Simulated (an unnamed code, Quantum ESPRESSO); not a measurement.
# GaN (P6_3mc): Raman and infrared activity, part 3 of 4

Which lines does GaN (P6_3mc) show in Raman and infrared spectra?

Quantum ESPRESSO 8.0 development, patched; DFT LDA, scalar-relativistic, plane waves, PseudoDojo norm-conserving pseudopotentials.

So far, highest mode moved by the LO-TO term (cm⁻¹): step 9 (modes along a direction of q (1 0 0)) 738. The relaxed cell has a = 3.150, c = 5.136 Å (conventional setting).

The database entry behind the starting cell differs from later determinations by our own check (about 0.3 % short, ideal inner coordinate), so it need not match the best structure at ambient conditions.

**10. The LO-TO splitting (0 0 1)**

File dynmat.in:

```
&INPUT
  fildyn = 'g.dyn'
  asr    = 'crystal'
  fileig = 'dynmat.eig'
  q(1)   = 0.0
  q(2)   = 0.0
  q(3)   = 1.0
/
```

Command:

```sh
dynmat.x -in dynmat.in > dynmat.out
```

Log:

```text
[banner, memory and clock lines left out]
Program DYNMAT v.8.0dev

     Reading Dynamical Matrix from file g.dyn
     ...Force constants read
     ...epsilon and Z* read
     ...Raman cross sections read
     Acoustic Sum Rule: || Z*(ASR) - Z*(orig)|| =    1.376213E-03
     Acoustic Sum Rule: ||dyn(ASR) - dyn(orig)||=    1.419703E-05

     Polarizability (A^3 units)
     multiply by 0.390014 for Clausius-Mossotti correction (not under assume_isolated = 'mt')
        16.262626   -0.000000    0.000000
        -0.000000   16.262626    0.000000
         0.000000    0.000000   16.914070

     IR activities are in (D/A)^2/amu units
     Raman activities are in A^4/amu units
     multiply Raman by 0.023138 for Clausius-Mossotti correction (not under assume_isolated = 'mt')

# mode   [cm-1]    [THz]      IR          Raman   depol.fact
    1      0.00    0.0000    0.0000         0.0000    0.7463
    2      0.00    0.0000    0.0000         0.0000    0.7499
    3      0.00    0.0000    0.0000         0.0000    0.0161
    4    140.20    4.2030    0.0000         0.1794    0.7500
    5    140.20    4.2030    0.0000         0.1794    0.7500
    6    336.29   10.0816    0.0000         0.0000    0.7157
    7    561.51   16.8337   26.7590         3.1182    0.7500
    8    561.51   16.8337   26.7590         3.1182    0.7500
    9    570.22   17.0948    0.0000        13.2953    0.7500
   10    570.22   17.0948    0.0000        13.2953    0.7500
   11    700.16   20.9904    0.0000         0.0000    0.7416
   12    732.89   21.9716   29.6039        19.0003    0.7369

[end of the log left out, with the tail of the file of modes that dynmat.x writes under the same name]
```

This step gave:

| Property | Result |
| --- | --- |
| highest mode moved by the LO-TO term | 732.9 cm⁻¹ |

Zone-centre frequencies as printed; negative means imaginary. Modes:

| mode | frequency (cm⁻¹) |
| --- | --- |
| 1 | 0 |
| 2 | 0 |
| 3 | 0 |
| 4 | 140.2 |
| 5 | 140.2 |
| 6 | 336.3 |
| 7 | 561.5 |
| 8 | 561.5 |
| 9 | 570.2 |
| 10 | 570.2 |
| 11 | 700.2 |
| 12 | 732.9 |

The field moves one mode, from 540 to 733 cm⁻¹; the others stay.

**11. Modes along a direction of q (1 1 1)**

File dynmat.in:

```
&INPUT
  fildyn = 'g.dyn'
  asr    = 'crystal'
  fileig = 'dynmat.eig'
  q(1)   = 1.0
  q(2)   = 1.0
  q(3)   = 1.0
/
```

Command:

```sh
dynmat.x -in dynmat.in > dynmat.out
```

Log:

```text
[banners, grids, parts of the stress and lines that vanish by symmetry left out]
[banner, memory and clock lines left out]
Program DYNMAT v.8.0dev

     Reading Dynamical Matrix from file g.dyn
     ...Force constants read
     ...epsilon and Z* read
     ...Raman cross sections read
     Acoustic Sum Rule: || Z*(ASR) - Z*(orig)|| =    1.376213E-03
     Acoustic Sum Rule: ||dyn(ASR) - dyn(orig)||=    1.419703E-05

     Polarizability (A^3 units)
     multiply by 0.390014 for Clausius-Mossotti correction (not under assume_isolated = 'mt')
        16.262626   -0.000000    0.000000
        -0.000000   16.262626    0.000000
         0.000000    0.000000   16.914070

     IR activities are in (D/A)^2/amu units
     Raman activities are in A^4/amu units
     multiply Raman by 0.023138 for Clausius-Mossotti correction (not under assume_isolated = 'mt')

# mode   [cm-1]    [THz]      IR          Raman   depol.fact
    1     -0.00   -0.0000    0.0000         0.0000    0.7277
    2      0.00    0.0000    0.0000         0.0000    0.7499
[...]
11    700.16   20.9904    0.0000         0.0000    0.7333
   12    736.53   22.0805   27.6446         8.0620    0.7404

[end of the log left out, with the tail of the file of modes that dynmat.x writes under the same name]
```

This step gave:

```yaml
highest_mode_moved_by_the_lo_to_term: 736.5 cm⁻¹
```

Zone-centre frequencies as printed; negative means imaginary. Modes:

| mode | frequency (cm⁻¹) |
| --- | --- |
| 1 | 0 |
| 2 | 0 |
| 3 | 0 |
| 4 | 140.2 |
| 5 | 140.2 |
| 6 | 336.3 |
| 7 | 547 |
| 8 | 561.5 |
| 9 | 570.2 |
| 10 | 570.2 |
| 11 | 700.2 |
| 12 | 736.5 |

The field moves 2 modes; the highest of them now lies at 736 cm⁻¹, where the highest that moved away lay at 562.

**12. Cross-check with the unnamed code**

A second program on the same cell, potentials, cutoff and meshes tests the implementation of the phonon response, not its convergence. Its field response is summed in its own way. Its k mesh is centred on Γ.

This step: DFT LDA, scalar-relativistic, plane waves, PseudoDojo norm-conserving pseudopotentials (unnamed code).

File input.yaml:

```yaml
crystal:
  lattice:
    - [3.1501548526, 0.0, 0.0]
    - [-1.5750774255, 2.7281141287, 0.0]
    - [0.0, 0.0, 5.1357807593]
  atoms:
    - { symbol: Ga, position: [0.3333333333, 0.6666666667, -0.0006995315] }
    - { symbol: Ga, position: [0.6666666667, 0.3333333333, 0.4993004685] }
    - { symbol: "N", position: [0.3333333333, 0.6666666667, 0.3756995315] }
    - { symbol: "N", position: [0.6666666667, 0.3333333333, 0.8756995315] }
kpoints:
  mp_grid: { grid: [12, 12, 6] }
hamiltonian:
  xc: lda
  pseudopotentials: { kind: nc, accuracy: standard }
scf:
  occupations: { method: fixed }
output:
  eigenvalues: true
basis:
  ecutwfc: 1142.878
phonons:
  method: dfpt
  dielectric: true
  rigid_motions: translations
  raman: true
```

Command:

```sh
dft run input.yaml --threads 16 --pin off --max-ram 32768MiB --backend cpu --events-out ev --progress --plain --runs-dir out
```

Log:

```text
Warning: basis.ecutwfc = 1142.878 eV is below the records' recommended 1142.878222 eV, and the density's cutoff is lower with it unless basis.ecutrho_ratio is high enough to keep the records' density cutoff: compare with a run at a higher cutoff
Engine: dft, aarch64-unknown-linux-gnu
Pseudopotentials: kind: nc
Pseudopotential: Ga, nc, valence charge 13, recommended cutoff 1088.45545 eV (normal), Ga.nc.paw (PseudoDojo's, or run here from an input of PseudoDojo's; its table is named by hamiltonian.pseudopotentials.accuracy)
Pseudopotential: N, nc, valence charge 5, recommended cutoff 1142.878222 eV (normal), N.nc.paw (PseudoDojo's, or run here from an input of PseudoDojo's; its table is named by hamiltonian.pseudopotentials.accuracy)
Functional definition: SPW92
  exchange = slater_x
  correlation = pw_c
Crystal: 4 atoms, lattice volume = 44.137 Å³
Basis set: ecut = 1142.878 eV, 3887 PW (Γ), exchange–correlation on 72×72×120 points (8 copies of the dense FFT grid, shifted against one another)
Bands: 22, of which v1, the nominal top of the filled ones, is band 18 counted from 1 (17 counted from 0)
Symmetry: 12 space group operations
k-points: 242 of 864 (irreducible under 2 space group operations, time reversal used)
Non-local potential: Ga, projectors of the file, l = 0: 2, l = 1: 2, l = 2: 2
Non-local potential: N, projectors of the file, l = 0: 2, l = 1: 2
Initial density: superposition of atomic densities (chi_scale 0.1, normalization cell, long waves kept (reshape's long-wave potential 0.00 eV rms))
Initial wavefunctions: pseudopotential atomic-orbital guess
Functional: x = slater, c = lda
SCF iter   1: F=—  HF=-4723.798238 eV  |F-HF|=—  |Δ(HF+E_count)|=         —  Δρ=9.29e-2  dr2=4.22e0  ethr=3.10e-3  ⟨swp⟩=5.7  Hψ=22414  notcnv=0  defer=468
preconditioner: auto → Resta (q_TF=auto, 2.637 Å⁻¹)  ε∞=4.9  [insulator: Δε(μ)=3.011 eV  Ē_g=17.036 eV  n_scr=22 (ndim 8)  ℏωp=33.5 eV  f_vac=0.000  ε∞_Penn≈4.9]
SCF iter   2: F=—  HF=-4722.660090 eV  |F-HF|=—  |Δ(HF+E_count)|=    1.14e0  Δρ=3.45e-2  dr2=3.97e-1  ethr=3.10e-3  ⟨swp⟩=2.1  Hψ=11578  notcnv=0  defer=414
SCF iter   3: F=—  HF=-4722.558858 eV  |F-HF|=—  |Δ(HF+E_count)|=   1.01e-1  Δρ=1.55e-2  dr2=8.61e-2  ethr=1.10e-3  ⟨swp⟩=2.0  Hψ=5828  notcnv=0  defer=481
SCF iter   4: F=—  HF=-4722.536344 eV  |F-HF|=—  |Δ(HF+E_count)|=   2.25e-2  Δρ=2.07e-3  dr2=1.27e-3  ethr=2.39e-4  ⟨swp⟩=2.6  Hψ=8362  notcnv=0  defer=481
SCF iter   5: F=—  HF=-4722.536655 eV  |F-HF|=—  |Δ(HF+E_count)|=   3.12e-4  Δρ=3.67e-4  dr2=4.64e-5  ethr=3.53e-6  ⟨swp⟩=2.6  Hψ=7948  notcnv=0  defer=481
SCF iter   6: F=—  HF=-4722.536669 eV  |F-HF|=—  |Δ(HF+E_count)|=   1.32e-5  Δρ=4.92e-5  dr2=6.88e-7  ethr=1.29e-7  ⟨swp⟩=2.2  Hψ=8530  notcnv=0  defer=15
SCF iter   7: F=—  HF=-4722.536738 eV  |F-HF|=—  |Δ(HF+E_count)|=   6.93e-5  Δρ=9.17e-6  dr2=2.57e-8  ethr=1.91e-9  ⟨swp⟩=2.2  Hψ=9026  notcnv=0
SCF iter   8: F=—  HF=-4722.536738 eV  |F-HF|=—  |Δ(HF+E_count)|=   2.53e-9  Δρ=1.77e-6  dr2=7.57e-10  ethr=7.14e-11  ⟨swp⟩=2.5  Hψ=9564  notcnv=0
SCF iter   9: F=-4722.536738 eV  HF=-4722.536738 eV  |F-HF|=3.37e-11  |Δ(HF+E_count)|=  7.37e-11  Δρ=5.01e-7  dr2=5.73e-11  ethr=1.00e-12  ⟨swp⟩=9.0  Hψ=36368  notcnv=0
SCF 1 converged in 9 iterations: F = -4722.536738 eV  dr2 = 5.73e-11
DFPT response loops at Γ: preconditioner auto → Resta (q_TF=auto, 2.637 Å⁻¹)  ε∞=5.2 (no band partly filled); β = 1.00, the filter's whole step (`scf.mixing.beta` (0.50) is not read by the response loops at its default; to damp them type it under 1.00, their step now; it binds the ground state too); Broyden in place of MSR1
── the response to a field inside a basis, on 12×12×6 k-points: an SCF that follows is theirs, and a resumed run solves both again ──
Bands: 19, of which v1, the nominal top of the filled ones, is band 18 counted from 1 (17 counted from 0)
k-points: 126
Initial density: handed on by an earlier stage of this run
Initial wavefunctions: pseudopotential atomic-orbital guess (no wavefunctions were taken with the density)
Eigensolver: Dense (126 Hₖ)
SCF iter   1: F=—  HF=-4722.522252 eV  |F-HF|=—  |Δ(HF+E_count)|=         —  Δρ=1.81e-4  dr2=1.35e-6  ethr=1.00e-1
preconditioner: auto → Resta (q_TF=auto, 2.637 Å⁻¹)  ε∞=6.0  [insulator: Δε(μ)=2.257 eV  Ē_g=15.059 eV  n_scr=22 (ndim 8)  ℏωp=33.5 eV  f_vac=0.006  ε∞_Penn≈6.0]
SCF iter   2: F=—  HF=-4722.522253 eV  |F-HF|=—  |Δ(HF+E_count)|=   8.13e-7  Δρ=9.12e-5  dr2=3.29e-7  ethr=3.76e-9
SCF iter   3: F=—  HF=-4722.522253 eV  |F-HF|=—  |Δ(HF+E_count)|=   3.58e-7  Δρ=6.96e-6  dr2=9.39e-9  ethr=9.15e-10
SCF iter   4: F=—  HF=-4722.522253 eV  |F-HF|=—  |Δ(HF+E_count)|=  6.99e-10  Δρ=1.70e-6  dr2=5.97e-10  ethr=2.61e-11
SCF iter   5: F=-4722.522253 eV  HF=-4722.522253 eV  |F-HF|=2.73e-12  |Δ(HF+E_count)|=  4.73e-11  Δρ=4.75e-7  dr2=3.35e-11  ethr=1.66e-12
SCF 1 converged in 5 iterations: F = -4722.522253 eV  dr2 = 3.35e-11
DFPT response loops at Γ: mixed as the last ones told, above
DFPT response loops at Γ: mixed as the last ones told, above
WARN: field response: ε∞ stands inside a basis, on 12×12×6 points; the force constants stand on the 12×12×6 k-mesh, whose period is 12.08 times the interband length at k = (0.0000, 0.0000, 0.0000), direct gap 2.182 eV, under 14: take them and everything formed from them as unconverged, and compare with a denser kpoints.mp_grid
SCF converged after 9 iterations
Free energy (F): -4722.536738 eV
Harris-Foulkes:  -4722.536738 eV  (|F-HF|=3.37e-11)
Internal energy: -4722.536738 eV  (E = F + TS)
E sigma→0 (E₀):  -4722.536738 eV
Fermi energy:    10.837770 eV
--- Per-component energies (eV) ---
  E_band       = 25.882055
  E_kinetic    = 3810.473125
  E_local      = -3062.013846  (includes V_loc(G=0)·N_el)
  E_nonlocal   = -2140.818642
  E_hartree    = 1169.311491
  E_xc         = -1289.258528
  E_vxc        = -920.381450  (∫ρ·V_xc dr)
  E_ewald      = -3210.230338
  E_smearing   = -0.000000  (= −TS)
  E_closure    = 0.000000  (closes the sum)
  Σ components = -4722.536738   (vs F -4722.536738, Δ=0.00e0)
--- Band table (eV; the first three rows and the last of 242) ---
  k-point 0: bands = [... 14 lower, 9.7542, 10.7851, 10.8378, 10.8378, 13.0195, 15.2550, 20.0763, 20.7930]
  k-point 1: bands = [... 14 lower, 9.8234, 10.0001, 10.7618, 10.7618, 13.6613, 15.3118, 19.8840, 20.8265]
  k-point 2: bands = [... 14 lower, 10.0147, 10.0147, 10.5566, 10.5566, 14.6361, 15.4092, 19.4815, 19.9059]
  k-point 241: bands = [... 14 lower, 7.2720, 7.2720, 9.1025, 9.1025, 16.7469, 16.7469, 18.9079, 18.9079]
--- Phonons (Γ-DFPT): 4 representative perturbations + reference, on 242 of 864 k-points (Σ response iterations 12) ---
  k mesh reduced under 2 symmetry operations, with k and −k counted as one. Each operation leaves every solved perturbation unchanged. A smaller set is not considered because the run solves the response to a homogeneous field
  ASR residual: 2.655e-4 → 0.000e0 eV/Å²; symmetrization residual: 2.591e-5 eV/Å²
  ASR residual per site (eV/Å²): 1.83e-4 1.83e-4 2.65e-4 2.65e-4
  Γ frequencies (cm⁻¹): 0.00 0.00 0.00 140.15 140.15 336.27 539.56 561.48 561.48 570.20 570.20 700.13
  ε∞ (high-frequency dielectric tensor):
        5.620107     0.000000    -0.000000
        0.000000     5.620107     0.000000
       -0.000000     0.000000     5.822371
  ε⁰ (static dielectric tensor: ions relaxed, cell fixed):
        9.719751     0.000000     0.000000
        0.000000     9.719751     0.000000
        0.000000     0.000000    10.745682
  ε⁰ − ε∞ (ionic part):
        4.099643     0.000000     0.000000
        0.000000     4.099643     0.000000
        0.000000     0.000000     4.923312
  softest optical mode at Γ: 140.15 cm⁻¹; the repairs (sum rule, projections) moved no ω² at Γ by more than (3.35 cm⁻¹)²
  Born effective charges Z* (e; rows j = field, columns β = displacement):
    site 0:
         2.60017    0.00000   -0.00000
         0.00000    2.60017    0.00000
        -0.00000    0.00000    2.73818
    site 1:
         2.60017    0.00000   -0.00000
         0.00000    2.60017    0.00000
        -0.00000    0.00000    2.73818
    site 2:
        -2.60017   -0.00000    0.00000
        -0.00000   -2.60017   -0.00000
         0.00000   -0.00000   -2.73818
    site 3:
        -2.60017   -0.00000    0.00000
         0.00000   -2.60017   -0.00000
         0.00000   -0.00000   -2.73818
  Z* charge neutrality: 1.639e-2 e pre-enforcement
  solved inside a basis spanned on kpoints, on 12×12×6 k-points transformed towards the longest dipole: ε∞ is read to err by 2.1e-2, Z* by 2.0e-2 e (field_mesh: kpoints solves on kpoints); Z* is corrected for what the basis lacks
  Raman tensors (in the event stream and the table raman_tensors.tsv): an entry may err by 9.6e-1 Å², one of the second-order susceptibility by 2.3e0 pm/V (basis, points and sum rule); their sum over the sites missed zero by 6.379e-5 Å² ahead of its enforcement
  optical modes at Γ without the LO–TO term, one row a degenerate level:
      ω (cm⁻¹)  modes    IR ((D/Å)²/amu)  static Raman (Å⁴/amu)  depolarisation
        140.15      2             0.0000                 0.3698           0.750
        336.27      1             0.0000                 0.0000               —
        539.56      1            29.6604                20.2243           0.740
        561.48      2            53.4917                 6.0079           0.750
        570.20      2             0.0000                26.8894           0.750
        700.13      1             0.0000                 0.0000               —
  optical modes at Γ + LO–TO along q̂ = [1.0000, 0.0000, 0.0000]:
      ω (cm⁻¹)  modes    IR ((D/Å)²/amu)  static Raman (Å⁴/amu)  depolarisation
        140.15      2             0.0000                 0.3698           0.750
        336.27      1             0.0000                 0.0000               —
        539.56      1            29.6604                20.2243           0.740
        561.48      1            26.7458                 3.0039           0.750
        570.20      2             0.0000                26.8894           0.750
        700.13      1             0.0000                 0.0000               —
        738.40      1            26.7458                 7.7940           0.750
  optical modes at Γ + LO–TO along q̂ = [0.0000, 1.0000, 0.0000]:
      ω (cm⁻¹)  modes    IR ((D/Å)²/amu)  static Raman (Å⁴/amu)  depolarisation
        140.15      2             0.0000                 0.3698           0.750
        336.27      1             0.0000                 0.0000               —
        539.56      1            29.6604                20.2243           0.740
        561.48      1            26.7458                 3.0039           0.750
        570.20      2             0.0000                26.8894           0.750
        700.13      1             0.0000                 0.0000               —
        738.40      1            26.7458                 7.7940           0.750
  optical modes at Γ + LO–TO along q̂ = [0.0000, 0.0000, 1.0000]:
      ω (cm⁻¹)  modes    IR ((D/Å)²/amu)  static Raman (Å⁴/amu)  depolarisation
        140.15      2             0.0000                 0.3698           0.750
        336.27      1             0.0000                 0.0000               —
        561.48      2            53.4917                 6.0079           0.750
        570.20      2             0.0000                26.8894           0.750
        700.13      1             0.0000                 0.0000               —
        733.00      1            29.6604                36.6536           0.734
```

Run time: 2.4 min. Hardware: 16 threads; peak memory 4.5 GiB; 37 min of CPU time.

This step gave:

```
sum-rule residual before enforcement             : 2.65e-4 eV/Å²
miss of the charge sum rule                      : 0.01639 e
estimated error of the dielectric tensor         : 0.02132
estimated error of the Born charges              : 0.01992 e
highest optical zone-centre mode (no LO-TO term) : 700.1 cm⁻¹
mean high-frequency dielectric constant          : 5.688
highest mode moved by the LO-TO term             : 738.4 cm⁻¹
```

(Continued in part 4 of 4.)

[Host names and launcher messages were left out of these logs when they were recorded.]

[Logs are printed without paths, hosts, clocks, repeated set-up lines and the standing remarks that a program may print on its own settings, such as how far it seeks lower states.]

[Hosts, paths, dates, database ids (printed as entryN), source tags and the programs' standing remarks are cut or masked in the printed files.]
